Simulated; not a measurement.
# Dielectric response of BaF2 (110) films, part 3 of 3

Aim: the electronic and static ε of fluorite BaF2 (110) from films of several thicknesses in a field.

Plane-wave DFT, PBE, built-in PAW (set soft_1); PAW set soft_1 (the session's first sound run).

So far. Step 22 (The bulk crystal): The gap is 6.83 eV. Step 23 (Band edges against the vacuum, levels PBE): The program warns that the averaged potential varies by 0.12 eV in the slab's middle, which these edges carry as an error.

**24. The bulk with HSE06**

This step: plane-wave DFT, HSE06, built-in PAW (set soft_1); PAW set soft_1.

System of this step: fluorite BaF2. The structure is cubic, space group Fm-3m (No. 225). Conventional cell: a = 6.200 Å, b = 6.200 Å, c = 6.200 Å, α = 90.00°, β = 90.00°, γ = 90.00°. Nearest to Ba lie 8 F at 2.68 Å. Nearest to F lie 4 Ba at 2.68 Å. Farther neighbours and most contacts between anions are not listed.

A hybrid functional removes part of the gap error, and is affordable in the small bulk cell.

Contents of input.yaml:

```yaml
crystal:
  lattice:
    - [0.0, 3.1, 3.1]
    - [3.1, 0.0, 3.1]
    - [3.1, 3.1, 0.0]
  atoms:
    - { symbol: Ba, position: [0.0, 0.0, 0.0] }
    - { symbol: F, position: [0.25, 0.25, 0.25] }
    - { symbol: F, position: [0.75, 0.75, 0.75] }
kpoints:
  mp_grid: { grid: [6, 6, 6] }
hamiltonian:
  xc: hse06
  pseudopotentials: { kind: paw, paw: { folder: soft_1 } }
scf:
  occupations: { method: fixed }
  convergence: { dr2_threshold: 1.0e-08 }
output:
  eigenvalues: true
checkpoint:
  write: bulk-hse.run
  compress: false
  write_wavefunctions: false
```

Run with:

```
> dft run input.yaml --threads 4 --pin off --max-ram 8192MiB --backend cpu --events-out ev --progress --plain --runs-dir out
```

The job ended after 9.9 s (4 threads of Arm Neoverse V1, shared host; peak memory 1.9 GiB; 33 s of CPU time).

Numbers from this step:

```yaml
gap_on_the_k_mesh: 8.779 eV
```

The gap is 8.78 eV.

**25. Band edges against the vacuum, levels HSE06**

This step: plane-wave DFT, PBE, built-in PAW (set soft_1); band edges against the vacuum, bulk levels by HSE06; PAW set soft_1.

System of this step: BaF2 (110), 9 units. The cell holds 27 atoms: 9 Ba and 18 F. Its edges and angles: a = 4.384 Å, b = 6.200 Å, c = 35.536 Å, α = 90.0°, β = 90.0°, γ = 90.0°. It derives from BaF2 (fluorite BaF2). Vacuum lies along c.

The same line-up with the hybrid's levels.

Contents of align.yaml:

```yaml
surface:
  bulk: { run: bulk.run, levels_from: { run: bulk-hse.run } }
  slab: { run: rel9.run, axis: 3 }
  face: plus
  period: 2.19203
```

Run with:

```
> dft align-bands align.yaml -- --threads 4 --pin off
```

It took 0.09 s on 4 threads.

This step gave:

```
ionisation energy : 8.241 eV
electron affinity : -0.5388 eV
```

Check by hand: ionisation energy less affinity, 8.24 − (-0.54) = 8.78 eV, is the bulk gap at this level.

The program warns that the averaged potential varies by 0.12 eV in the slab's middle, which these edges carry as an error.

**26. A changed input: scf.lower_state_search = "light"**

This step: plane-wave DFT, PBE, built-in PAW (set soft_1).

System of this step: BaF2 (110), 4 units. The cell holds 12 atoms: 4 Ba and 8 F. Its edges and angles: a = 4.384 Å, b = 6.200 Å, c = 24.576 Å, α = 90.0°, β = 90.0°, γ = 90.0°. It derives from BaF2 (fluorite BaF2). Vacuum lies along c.

A run with a changed input: it repeats the earlier run at 0.05 V/Å, 4 units with scf.lower_state_search to light.

Contents of input.yaml:

```yaml
crystal:
  lattice:
    - [4.38406204, 0.0, 0.0]
    - [0.0, 6.2, 0.0]
    - [0.0, 0.0, 24.576093065]
  atoms:
    - { symbol: Ba, position: [0.5, 0.5, 0.3713676118] }
    - { symbol: F, position: [0.0, 0.7339969188, 0.3668169458] }
    - { symbol: F, position: [0.0, 0.2660030812, 0.3668169458] }
    - { symbol: Ba, position: [0.0, 0.0, 0.4505463401] }
    - { symbol: F, position: [0.5, 0.2525757445, 0.4556773022] }
    - { symbol: F, position: [0.5, 0.7474242555, 0.4556773022] }
    - { symbol: Ba, position: [0.5, 0.5, 0.5494536595] }
    - { symbol: F, position: [0.0, 0.7525757451, 0.5443226994] }
    - { symbol: F, position: [0.0, 0.2474242549, 0.5443226994] }
    - { symbol: Ba, position: [0.0, 0.0, 0.6286323876] }
    - { symbol: F, position: [0.5, 0.2339969217, 0.6331830531] }
    - { symbol: F, position: [0.5, 0.7660030783, 0.6331830531] }
kpoints:
  mp_grid: { grid: [6, 4, 1] }
hamiltonian:
  xc: pbe
  pseudopotentials: { kind: paw, paw: { folder: soft_1 } }
scf:
  occupations: { method: fixed }
  convergence: { dr2_threshold: 1.0e-10 }
  lower_state_search: light
efield:
  axis: 3
  dipole_correction: true
  ramp_position: 0.97
  ramp_width: 0.06
  amplitude: 0.05
output:
  write_potential: true
  write_density: true
  volumetric_format: npy
```

Run with:

```
> dft run input.yaml --threads 4 --pin off --max-ram 8192MiB --backend cpu --events-out ev --progress --plain --runs-dir out
```

Run time: 21 s. Hardware: 4 threads; peak memory 1.3 GiB; 81 s of CPU time.

Numbers from this step:

- gap on the k-mesh: 5.450 eV
- dipole along the normal: 0.03976 e·Å

| quantity | this run | earlier run | difference |
| --- | --- | --- | --- |
| dipole along the normal (e·Å) | 0.03976 | 0.03976 | 0 |
| gap on the k-mesh (eV) | 5.450 | 5.450 | 0 |

Nothing in the table moves by 0.01 in its unit (for the dipole 0.5 % and 5e-5 e·Å).

**27. A changed input**

Another changed input: it repeats the earlier run at 0.05 V/Å, 4 units with kpoints.mp_grid.shift to [0.5, 0.5, 0.0], basis.ecutwfc to 400 eV and scf.lower_state_search to standard.

input.yaml, as its differences from that of step 26:

```diff
@@ -19,3 +19,3 @@
 kpoints:
-  mp_grid: { grid: [6, 4, 1] }
+  mp_grid: { grid: [6, 4, 1], shift: [0.5, 0.5, 0.0] }
 hamiltonian:
@@ -26,3 +26,3 @@
   convergence: { dr2_threshold: 1.0e-10 }
-  lower_state_search: light
+  lower_state_search: standard
 efield:
@@ -37 +37,3 @@
   volumetric_format: npy
+basis:
+  ecutwfc: "400 eV"
```

Wall time 12 s (4 threads); peak memory 1 GiB.

Numbers from this step:

```yaml
gap_on_the_k_mesh: 5.597 eV
```

| quantity | this run | earlier run | difference |
| --- | --- | --- | --- |
| dipole along the normal (e·Å) | 0.03976 | 0.03976 | -8.9e-7 |
| gap on the k-mesh (eV) | 5.597 | 5.450 | 0.15 |

What moves beyond 0.01 in its unit (for the dipole 0.5 % and 5e-5 e·Å): gap on the k-mesh (+0.147 eV).

**28. What came out**

| Quantity | Value |
| --- | --- |
| electronic ε from the thickness series | 2.36 |
| static ε from the thickness series | 10.2 |
| local electronic ε, middle of 9 units | 2.34 |
| ionisation energy, levels by PBE | 6.67 eV |
| electron affinity, levels by PBE | -0.157 eV |
| ionisation energy, levels by HSE06 | 8.24 eV |
| electron affinity, levels by HSE06 | -0.539 eV |

**Reading.** The films give an electronic ε of 2.36 and a static ε of 10.2. The slope of the series and the field inside the thickest film give 2.36 and 2.34, in agreement. Ions raise ε from 2.36 to 10.2. The static value rests on two thicknesses alone. HSE06 levels deepen the valence edge by 1.57 eV on the same PBE surface dipole. The bulk conduction edge lies above the vacuum level: a negative electron affinity. The alignment warns that the averaged potential still varies by 0.12 eV in the slab's middle, which the band edges carry as an error. The in-plane lattice constants are held at typed bulk values. Semilocal functionals tend to overestimate the electronic ε a little.

[Logs are printed without paths, hosts, clocks, repeated set-up lines and the standing remarks that a program may print on its own settings, such as how far it seeks lower states.]

[Hosts, paths, dates, database ids (printed as entryN), source tags and the programs' standing remarks are cut or masked in the printed files.]

[Maps of the electrostatic potential energy from the program leave out the sawtooth potential of an applied field or a dipole correction, so their vacuum need not be flat; planar profiles and work functions include it.]
